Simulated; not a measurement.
# λ, α²F and ρ(T) of Ti2Rh (I4/mmm)

The plan: relax Ti2Rh (I4/mmm), check its phonons, and, if the lattice is stable, compute its Eliashberg function and ρ(T). The first relaxation steps of the session are not shown, so no cell shown is the starting entry, unless a step says so.

Main program and level: unnamed code; DFT PBEsol, scalar-relativistic, plane waves, PAW; PAW set soft_1.

## 1. The cell after earlier relaxation steps

Symmetry: I4/mmm, No. 139, tetragonal system. Conventional cell: a = 3.034 Å, b = 3.034 Å, c = 9.681 Å, α = 90.00°, β = 90.00°, γ = 90.00°. Nearest to Ti lie 4 Rh at 2.66 Å and 4 Ti at 2.74 Å. Nearest to Rh lie 8 Ti at 2.66 Å. Farther neighbours are not listed.

## 2. Tight relaxation

Residual forces and stress shift phonon frequencies, so the cell is relaxed again, with tight thresholds and the mesh and smearing of this input. Earlier relaxation steps are not shown.

Contents of input.yaml:

```yaml
crystal:
  lattice:
    - [-1.5168039984, 1.5168039984, 4.8405242164]
    - [1.5168039984, -1.5168039984, 4.8405242164]
    - [1.5168039984, 1.5168039984, -4.8405242164]
  atoms:
    - { symbol: Ti, position: [0.6620462307, 0.6620462307, 0.0] }
    - { symbol: Ti, position: [0.3379537693, 0.3379537693, 0.0] }
    - { symbol: Rh, position: [0.0, 0.0, 0.0] }
kpoints:
  mp_grid: { grid: [12, 12, 12] }
hamiltonian:
  xc: pbesol
  pseudopotentials: { kind: paw, paw: { folder: soft_1 }, xc_functional: pbe }
scf:
  occupations: { method: methfessel_paxton, width: 0.2 }
output:
  forces: true
  stress: true
  eigenvalues: true
relax:
  adjacent_minimum: "off"
  f_tol: 0.001
  max_steps: 60
  cell: { stress_tol: 0.01 }
```

Started as:

```bash
$ dft run input.yaml --threads 4 --pin off --max-ram 12288MiB --backend cpu --events-out ev --progress --plain --runs-dir out
```

Numbers of over 12 decimals in the logs are rounded to 6 here.

The log of the run:

```text
[the first part of the log is left out]
  E_paw        = -5575.138027  (= ΣΔE_a)
  E_vpaw       = -637.864971  (= ΣTr[D̂ρ^β])
  E_aug_tail   = -0.000188  (compensation charges beyond the density's cutoff)
  E_ewald      = -4788.923550
  E_core_change = 0.554970  (= ΣΔE_core)
  E_smearing   = 0.004317  (= −TS)
  E_closure    = -0.000000  (closes the sum)
  Σ components = -11288.499952   (vs F -11288.499952, Δ=0.00e0)
--- Forces (eV/Å), atoms counted from 1 ---
  atom   1  Ti     0.00000000    -0.00000000    -0.00009292
  atom   2  Ti     0.00000000    -0.00000000     0.00009292
  atom   3  Rh    -0.00000000     0.00000000     0.00000000
  max |Σ_I F_I| component: 1.04e-17 eV/Å
--- Stress (GPa, compression-positive) ---
       -0.001108      -0.000000      -0.000000
       -0.000000      -0.001108       0.000000
       -0.000000       0.000000       0.004661
  P = ⅓ Tr σ = 0.0008 GPa (0.008 kbar)
--- Band table (eV; the first three rows and the last of 163) ---
  k-point 0: bands = ["-61.4791", "-39.1247", "-38.9546", "-29.4458", "-29.3179", "-29.3179", "-15.6809", "-15.4293", "-15.4293", "-15.1984", "-15.1573", "-15.1573", "10.3384", "12.7497", "12.8438", "14.7955", "15.0134", "15.0134", "15.5121", "15.7222", "18.8059", "18.8059", "18.9663", "19.0515", "19.4762"]
  k-point 1: bands = ["-61.4781", "-39.1161", "-38.9563", "-29.4452", "-29.3250", "-29.3245", "-15.6758", "-15.4495", "-15.4465", "-15.1865", "-15.1822", "-15.1675", "10.6237", "12.8808", "12.9944", "14.5446", "14.7661", "15.3328", "15.4059", "15.9842", "18.3271", "18.4779", "18.8281", "18.9423", "19.1567"]
  k-point 2: bands = ["-61.4752", "-39.0924", "-38.9611", "-29.4432", "-29.3443", "-29.3429", "-15.6685", "-15.5047", "-15.4764", "-15.2576", "-15.1953", "-15.1557", "11.4105", "13.2705", "13.4025", "14.2220", "14.3983", "14.8279", "15.9675", "16.3331", "17.4041", "18.2939", "18.8877", "18.9860", "19.0807"]
  k-point 162: bands = ["-61.4791", "-39.1192", "-38.9607", "-29.4443", "-29.3180", "-29.3180", "-15.5777", "-15.4295", "-15.4295", "-15.3091", "-15.1565", "-15.1565", "11.5738", "12.5238", "12.6985", "12.8577", "14.9383", "14.9383", "15.5739", "16.8040", "17.9887", "18.0646", "18.0646", "18.4976", "19.2211"]
--- Relaxed structure (3 steps of the walk, 3 accepted, 1 SCFs on fresh bases) ---
  F+E_penalty+E_count = -11288.49995155 eV   max|allowed force component| = 9.292e-5 eV/Å   (the final SCF, on the basis selected at the relaxed cell)
  cell:  # Å, volume = 44.5364 Å³
    - [-1.516358, 1.516358, 4.842299]
    - [1.516358, -1.516358, 4.842299]
    - [1.516358, 1.516358, -4.842299]
  atoms:
    - { symbol: Ti, position: [0.662085, 0.662085, 0] }
    - { symbol: Ti, position: [0.337915, 0.337915, 0] }
    - { symbol: Rh, position: [0, 0, 0] }
```

The job ended after 7.8 s (4 threads of Arm Neoverse V2, shared host; peak memory 0.54 GiB).

Little changed from the start: no atom moved by 0.005 Å and no cell edge by 0.1 %.

This step gave:

```yaml
pressure: 8.15e-4 GPa
volume_per_atom: 14.85 Å³/atom
metallic_on_mesh: yes
gap_on_the_k_mesh: 0 eV
```

The largest force is now 9.3e-5 eV/Å and the largest stress component 0.0047 GPa, small enough for phonons.

## 3. Coupling and resistivity: q 3×3×3, k 12×12×12, scattering 16×16×16

Phonons, couplings and the Boltzmann equation in one run.

Contents of input.yaml:

```yaml
crystal:
  lattice:
    - [-1.5163579586, 1.5163579586, 4.8422987719]
    - [1.5163579586, -1.5163579586, 4.8422987719]
    - [1.5163579586, 1.5163579586, -4.8422987719]
  atoms:
    - { symbol: Ti, position: [0.6620853515, 0.6620853515, 0.0] }
    - { symbol: Ti, position: [0.3379146485, 0.3379146485, 0.0] }
    - { symbol: Rh, position: [0.0, 0.0, 0.0] }
kpoints:
  mp_grid: { grid: [12, 12, 12] }
hamiltonian:
  xc: pbesol
  pseudopotentials: { kind: paw, paw: { folder: soft_1 }, xc_functional: pbe }
scf:
  occupations: { method: methfessel_paxton, width: 0.2 }
output:
  eigenvalues: true
phonons:
  method: dfpt
  qmesh: [3, 3, 3]
  temperatures: { t_max: 1000, t_step: 50 }
  qpath:
    path:
      - [[0.0, 0.0, 0.0], [0.0, 0.0, 0.5], [0.25, 0.25, 0.25], [0.0, 0.5, 0.0], [0.0, 0.0, 0.0], [0.5, 0.5, -0.5], [0.27451548, 0.72548452, -0.27451548]]
      - [[-0.27451548, 0.27451548, 0.27451548], [0.0, 0.0, 0.0]]
      - [[0.0, 0.0, 0.5], [-0.04903095, 0.04903095, 0.5]]
      - [[0.5, 0.5, -0.04903095], [0.5, 0.5, -0.5]]
    npoints: 10
  electrical_resistivity:
    mesh: [16, 16, 16]
    temperatures: [20.0, 50.0, 77.0, 100.0, 150.0, 200.0, 300.0, 400.0, 600.0, 800.0]
```

The log of the run:

```text
[...]
Crystal: 3 atoms, lattice volume = 44.536 Å³
Basis set: ecut = 420 eV, 853 PW (Γ), exchange–correlation on 72×72×72 points (8 copies of the dense FFT grid, shifted against one another)
Bands: 25, of which v1, the nominal top of the filled ones, is band 21 counted from 1 (20 counted from 0)
Symmetry: 16 space group operations
k-points: 163 of 1728
[...]
SCF iter   1: F=—  HF=-11302.634778 eV  |F-HF|=—  |Δ(HF+E_count)|=         —  Δρ=4.32e-1  dr2=1.88e2  ethr=3.10e-3  ⟨swp⟩=4.6  Hψ=28524  notcnv=0
automatic band count: the SCF goes on with 29 bands, as 25 were too few: they end inside the smearing window of the response
[...]
SCF iter   2: F=—  HF=-11291.830732 eV  |F-HF|=—  |Δ(HF+E_count)|=    1.08e1  S|Δr|=    0.00e0  Δρ=2.11e-1  dr2=4.68e1  ethr=3.10e-3  ⟨swp⟩=2.3  Hψ=10504  notcnv=0  defer=246
[...]
SCF iter  12: F=-11288.499952 eV  HF=-11288.499952 eV  |F-HF|=3.64e-12  |Δ(HF+E_count)|=  4.00e-11  S|Δr|=    0.00e0  Δρ=1.19e-7  dr2=6.33e-12  ethr=1.00e-12  ⟨swp⟩=9.2  Hψ=22260  notcnv=0
SCF 1 converged in 12 iterations: F = -11288.499952 eV  dr2 = 6.33e-12
[...]
phonons: the bands overlap, so this run is a metal and interpolates without the dipole-dipole term. If the crystal is really an insulator or semiconductor, its LO-TO splitting is missing
NSCF: frozen V_eff on 163 k-points
[...]
DFPT response loops at q = (0, 0, 0) (fractional): preconditioner auto → Kerker (q_TF=auto, 2.691 Å⁻¹) (partly filled bands, converged f_vac=0.000); β = 1.00, the filter's whole step (`scf.mixing.beta` (0.50) is not read by the response loops under this deck's `scf.mixing.preconditioner`; to damp them name `kerker` or `kerker_dos`, under which they read `scf.mixing.beta`, and type it under 1.00, their step now; both keys bind the ground state too); Broyden in place of MSR1
[...]
Bands: 29, of which v1, the nominal top of the filled ones, is band 21 counted from 1 (20 counted from 0)
SCF iter   1: F=—  HF=-11302.634778 eV  |F-HF|=—  |Δ(HF+E_count)|=         —  Δρ=4.32e-1  dr2=1.88e2  ethr=3.10e-3  ⟨swp⟩=4.6  Hψ=15343  notcnv=0
[...]
SCF iter  12: F=-11288.499952 eV  HF=-11288.499952 eV  |F-HF|=1.82e-12  |Δ(HF+E_count)|=  4.00e-11  S|Δr|=    0.00e0  Δρ=1.19e-7  dr2=6.41e-12  ethr=1.00e-12  ⟨swp⟩=2.0  Hψ=10502  notcnv=0
SCF 2 converged in 12 iterations: F = -11288.499952 eV  dr2 = 6.41e-12
[...]
SCF converged after 12 iterations
Stability not checked: this state was not tested for a lower state beside it, because cold or Methfessel-Paxton smearing, or corrected tetrahedra, fill the levels in a way that the test cannot read (fill_not_monotonic; see scf.lower_state_search)
Free energy (F): -11288.499952 eV
[...]
Internal energy: -11288.504268 eV  (E = F + TS)
E sigma→0 (E₀):  -11288.501031 eV
Entropy (-TS):   0.004317 eV (1.439 meV/atom)
Fermi energy:    17.338058 eV
[...]
--- Band table (eV; the first three rows and the last of 163) ---
  k-point 0: bands = [... 17 lower, 15.0134, 15.5121, 15.7222, 18.8059, 18.8059, 18.9663, 19.0515, 19.4762, ... 4 higher]
  k-point 1: bands = [... 17 lower, 15.3328, 15.4059, 15.9842, 18.3271, 18.4779, 18.8281, 18.9423, 19.1567, ... 4 higher]
  k-point 2: bands = [... 17 lower, 14.8279, 15.9675, 16.3331, 17.4041, 18.2939, 18.8877, 18.9860, 19.0807, ... 4 higher]
  k-point 162: bands = [... 17 lower, 14.9383, 15.5739, 16.8040, 17.9887, 18.0646, 18.0646, 18.4976, 19.2211, ... 4 higher]
--- Phonons (Γ-DFPT): 4 representative perturbations + reference (Σ response iterations 17) ---
  ASR residual: 7.086e-5 → 0.000e0 eV/Å²; symmetrization residual: 2.161e-7 eV/Å²
  ASR residual per site (eV/Å²): 3.05e-5 3.05e-5 7.09e-5
  Γ frequencies (cm⁻¹): 0.00 0.00 0.00 177.60 177.60 219.61 265.72 265.72 344.59
--- Phonons (arbitrary-q DFPT): 6 irreducible q on the 3×3×3 mesh ---
  q = [0.0000, 0.0000, 0.0000] (star 1, of the zone-centre solve; hermiticity 3.42e-8, symmetrization 5.93e-14): 0.00 0.00 0.00 177.60 177.60 219.61 265.72 265.72 344.59
  q = [0.0000, 0.0000, 0.3333] (star 4, 4 solved perturbations in 2892 linear systems a pass and spin channel, the states on 936 of 1728 k-point pairs; hermiticity 9.32e-6, symmetrization 2.86e-6): 143.16 152.10 155.71 190.87 236.33 268.16 277.73 299.37 300.30
  q = [0.0000, 0.3333, 0.0000] (star 8, 6 solved perturbations on 936 of 1728 k-point pairs; hermiticity 3.94e-8, symmetrization 2.49e-9): 118.20 125.66 153.51 192.40 198.69 242.70 246.74 299.72 314.75
[...]
sum rule: each row above includes the acoustic sum rule's correction from the zone centre's row sums; it moved no ω² by more than (0.43 cm⁻¹)²
  mesh force constants: q→R imaginary residual 0.00e0; ASR residual 7.086e-5 → 0.000e0 eV/Å²; symmetrization residual 1.066e-14 eV/Å²
  interpolated dispersion: 94 rows × 9 modes
  density of states and harmonic sums: on the 21×21×30 q-mesh, interpolated from the force constants of a 3×3×3 supercell (no non-analytic term)
  largest difference from the sums on the solved wave vectors: F 2.50e-2 eV, S 3.46e-5 and C_V 9.56e-6 eV/K
  zero-point energy: 0.119403 eV/cell   skipped modes (ω ≤ 0): 3   left out of the sums: 2.52e-5 of the cell's modes: C_V's classical limit lies that fraction below 3 k_B per atom; for a crystal, a wire or a layer, F and S can be off by more, and a phonons.interpolated_qmesh denser along its periods is the remedy for the sampling
--- Electrical resistivity: potentials and phonons of a 3×3×3 supercell ---
  scattering by harmonic phonons alone, with no dipole-dipole term; scattering by other electrons, impurities, surfaces and spin disorder is left out, and so is spin–orbit coupling
  the resistivity is that of a variational response, whose dependence on the energy is improved iteratively
  at the Fermi level of each mesh (of a tensor a third of its trace):
           mesh   spin    states/(eV spin)  plasma energy (eV)         λ      λ_tr    ħω_log (meV)
       16×16×16                     0.6334              4.0747    0.1594    0.1474          24.357
          8×8×8                     0.6643              4.2030    0.1661    0.1568          24.297
          4×4×4                     0.7049              3.9199    0.1884    0.1689          23.749
  resistivity on the deck's mesh, µΩ·cm:
     T (K)       trace/3  mesh converged            xx            yy            zz    lowest order   relaxation time
     20.00     2.8041e-3              no     1.8214e-3     1.8214e-3     4.7694e-3       7.2172e-3         5.1693e-3
     50.00     2.0640e-1              no     1.6012e-1     1.6012e-1     2.9897e-1       2.9467e-1         2.2951e-1
     77.00     8.4249e-1              no     6.7200e-1     6.7200e-1      1.1835e0        1.0426e0         9.1810e-1
    100.00      1.6645e0              no      1.3327e0      1.3327e0      2.3281e0        1.9193e0          1.8054e0
    150.00      3.8248e0              no      3.0513e0      3.0513e0      5.3716e0        4.0816e0          4.1252e0
    200.00      6.0562e0              no      4.8173e0      4.8173e0      8.5342e0        6.2859e0          6.5132e0
    300.00      1.0376e1              no      8.2385e0      8.2385e0      1.4651e1        1.0633e1          1.1128e1
    400.00      1.4639e1              no      1.1622e1      1.1622e1      2.0673e1        1.5040e1          1.5672e1
    600.00      2.3465e1              no      1.8636e1      1.8636e1      3.3123e1        2.4565e1          2.5044e1
    800.00      3.2946e1              no      2.6171e1      2.6171e1      4.6498e1        3.5345e1          3.5059e1
  mean free path at 20 K (of a tensor a third of its trace): 83033 nm by what each carries, 59435 by the Fermi surface alone
  Hall coefficient in a weak field at 20 K (a third of the trace): (none: it, or that of a finer mesh, parts from a neighbouring mesh's by over half of the finer one's) (as a tensor it moves by 107.5 % between the two finest meshes); by each state's relaxation time: -5.976e-11 m³/C; by a constant relaxation time: 1.108e-10 m³/C
[...]
the resistivity times a path that all electrons share, by the Fermi surface of the deck's mesh alone (a third of the trace): 1.497e-15 Ω·m²
  not converged in the mesh (λ; λ_tr; the resistivity at 20 K by 9.81 %; the resistivity at 50 K by 7.99 %; the resistivity at 77 K by 9.41 %; the resistivity at 100 K by 9.85 %; the resistivity at 150 K by 10.16 %; the resistivity at 200 K by 10.09 %; the resistivity at 300 K by 9.72 %; the resistivity at 400 K by 9.33 %; the resistivity at 600 K by 8.50 %; the resistivity at 800 K by 7.79 %): between neighbouring m [...]
  vibrations of 27 cells: unjudged by the run; compare a larger repeat
  the changes of the potential over all sites missed a rigid shift's by 0.00 % (the site terms' by 0.05 %)
  at the force constants' own smearing the fine mesh and the k-points of their solves give squared frequencies that differ by 1.0 % of the larger at the most, at (0.3333, 0.3333, -0.3333)
```

The job ended after 24 min (4 threads; peak memory 5.8 GiB).

The column dr2 measures how far the density is from self-consistency, as an energy; F and HF (Harris–Foulkes) agree once it is small.

This step gave:

```
zero point energy                                                              : 0.1194 eV/cell
share of imaginary modes in the plain interpolation between solved wavevectors : 0
highest frequency, solved or plainly interpolated                              : 344.6 cm⁻¹
Debye temperature (second moment)                                              : 417 K
resistivity at 300 K                                                           : 10.38 μΩ cm, mean of the axes
coupling constant λ                                                            : 0.1594
density of states at the Fermi level                                           : 0.6334 states/eV a spin and cell
log mean phonon energy ħω_log                                                  : 24.36 meV
transport coupling constant λ_tr                                               : 0.1441, 0.1441, 0.154 (xx, yy, zz)
Drude plasma energy                                                            : 4.383, 4.383, 3.374 eV (xx, yy, zz)
resistivity times mean free path                                               : 12.4, 12.4, 20.1 × 10⁻¹⁶ Ω m² (xx, yy, zz)
second-moment phonon energy ħω₂                                                : 27.49 meV, from the broadened α²F curve
```

Solved on the 3×3×3 mesh alone; all other wavevectors are interpolated. Phonon branches along the path, in cm⁻¹:

| point | branch 1 | branch 2 | branch 3 | branch 4 | branch 5 | branch 6 | branch 7 | branch 8 | branch 9 |
| --- | --- | --- | --- | --- | --- | --- | --- | --- | --- |
| Γ | 0 | 0 | 0 | 178 | 178 | 220 | 266 | 266 | 345 |
| halfway | 124 | 126 | 149 | 188 | 220 | 252 | 280 | 288 | 301 |
| X | 154 | 159 | 168 | 239 | 251 | 254 | 264 | 310 | 311 |
| halfway | 154 | 158 | 168 | 238 | 251 | 254 | 266 | 310 | 310 |
| P | 156 | 156 | 168 | 236 | 252 | 252 | 267 | 310 | 310 |
| halfway | 149 | 157 | 160 | 211 | 224 | 253 | 266 | 307 | 310 |
| N | 140 | 146 | 157 | 206 | 214 | 216 | 239 | 313 | 324 |
| halfway | 94 | 98 | 144 | 186 | 200 | 228 | 253 | 294 | 316 |
| Γ | 0 | 0 | 0 | 178 | 178 | 220 | 266 | 266 | 345 |
| halfway | 62 | 62 | 91 | 166 | 166 | 229 | 266 | 266 | 324 |
| M | 111 | 111 | 126 | 136 | 136 | 248 | 266 | 266 | 295 |
| halfway | 110 | 124 | 125 | 158 | 204 | 232 | 256 | 284 | 310 |
| S | 140 | 140 | 152 | 204 | 207 | 225 | 247 | 299 | 332 |
| jump to S0 | 140 | 140 | 152 | 204 | 207 | 225 | 247 | 299 | 332 |
| halfway | 97 | 108 | 148 | 191 | 194 | 241 | 250 | 298 | 312 |
| Γ | 0 | 0 | 0 | 178 | 178 | 220 | 266 | 266 | 345 |
| jump to X | 154 | 159 | 168 | 239 | 251 | 254 | 264 | 310 | 311 |
| halfway | 154 | 159 | 167 | 240 | 248 | 254 | 266 | 309 | 310 |
| R | 155 | 159 | 167 | 240 | 244 | 252 | 271 | 308 | 309 |
| jump to G | 155 | 159 | 167 | 240 | 244 | 252 | 271 | 308 | 309 |
| halfway | 127 | 138 | 143 | 194 | 216 | 226 | 280 | 287 | 301 |
| M | 111 | 111 | 126 | 136 | 136 | 248 | 266 | 266 | 295 |

The phonon branches as a text plot (rows in cm⁻¹; labels by their first letter):

```
    337 |***                     *****       **     ***
    323 |   *             *****       *     *  **  *
    309 |    *  ************** **      *   *   ****    ***
    294 |     ***             ***       ***  **    *     ********
    280 |   *****      *         **        **       **  * ******
    266 |***   ***********       **********     **  ****       **
    251 |     *  ******  **   ***       ** **  *  **   ****
    237 |    * **  *****  ******       *  *****  **    *** *   **
    223 |**   *   *   ********  *  ****      ****  *  *  ** ***
    208 |  ***   *       *****   **        **  *** ***     * *
    194 |  ******             ****            **  *  *      * *
    179 |**                     ******    *  *  ** ****      *
    165 |       ***********           *    **   **     ***    **
    151 |     *******************      * **   *** *    *****   **
    136 |    * *           ****         **  ****** *       ***  *
    122 |   * *               **       *******   **         *****
    108 |    *                 * *      *****     * *         ***
     93 |  *                    *     **           *
     79 |   *                     *                * *
     65 |  *                     *   **             *
     50 | **                                         *
     36 | *                       ** *               *
     22 | *                        **
      7 |*                          *                 *
         Γ         X P      N       Γ   M    S|S     ΓR|G       M
```

The Eliashberg function α²F has structure finer than the step of the table below, so its rows give means over 1 meV, whole bins alone (the curve runs from 0.171 to 43.7 meV). Peaks (meV: height): α²F 19.0: 0.130, 27.2: 0.0947, 35.5: 0.142, 38.2: 0.197; α²F tr 19.0: 0.113, 26.6: 0.0854, 33.8: 0.103, 35.5: 0.110, 38.2: 0.199.

Eliashberg function α²F against phonon energy; means over each step:

| phonon energy (meV) | α²F | α²F tr |
| --- | --- | --- |
| 2 | 1.4e-5 | 0 |
| 3 | 2.3e-4 | 8.8e-5 |
| 4 | 5.6e-4 | 2.4e-4 |
| 5 | 9.9e-4 | 5.5e-4 |
| 6 | 0.00150 | 0.00104 |
| 7 | 0.00212 | 0.00172 |
| 8 | 0.00280 | 0.00247 |
| 9 | 0.00372 | 0.00350 |
| 10 | 0.00490 | 0.00476 |
| 11 | 0.00655 | 0.00661 |
| 12 | 0.00925 | 0.00962 |
| 13 | 0.0142 | 0.0141 |
| 14 | 0.0172 | 0.0167 |
| 15 | 0.0254 | 0.0235 |
| 16 | 0.0380 | 0.0336 |
| 17 | 0.0706 | 0.0643 |
| 18 | 0.0943 | 0.0856 |
| 19 | 0.123 | 0.106 |
| 20 | 0.0628 | 0.0512 |
| 21 | 0.0194 | 0.0168 |
| 22 | 0.0164 | 0.0124 |
| 23 | 0.0391 | 0.0356 |
| 24 | 0.0627 | 0.0609 |
| 25 | 0.0705 | 0.0678 |
| 26 | 0.0735 | 0.0725 |
| 27 | 0.0917 | 0.0804 |
| 28 | 0.0831 | 0.0706 |
| 29 | 0.0722 | 0.0676 |
| 30 | 0.0631 | 0.0636 |
| 31 | 0.0679 | 0.0733 |
| 32 | 0.0807 | 0.0901 |
| 33 | 0.0819 | 0.0897 |
| 34 | 0.0810 | 0.0952 |
| 35 | 0.101 | 0.0920 |
| 36 | 0.112 | 0.0920 |
| 37 | 0.128 | 0.117 |
| 38 | 0.173 | 0.169 |
| 39 | 0.0805 | 0.0763 |
| 40 | 0.0472 | 0.0379 |
| 41 | 0.0282 | 0.0175 |
| 42 | 0.0118 | 0.00442 |
| 43 | 0.0104 | 0.00238 |

(Continued in part 2 of 2.)

[Logs are printed without paths, hosts, clocks, repeated set-up lines and the standing remarks that a program may print on its own settings, such as how far it seeks lower states.]

[Hosts, paths, dates, database ids (printed as entryN), source tags and the programs' standing remarks are cut or masked in the printed files.]
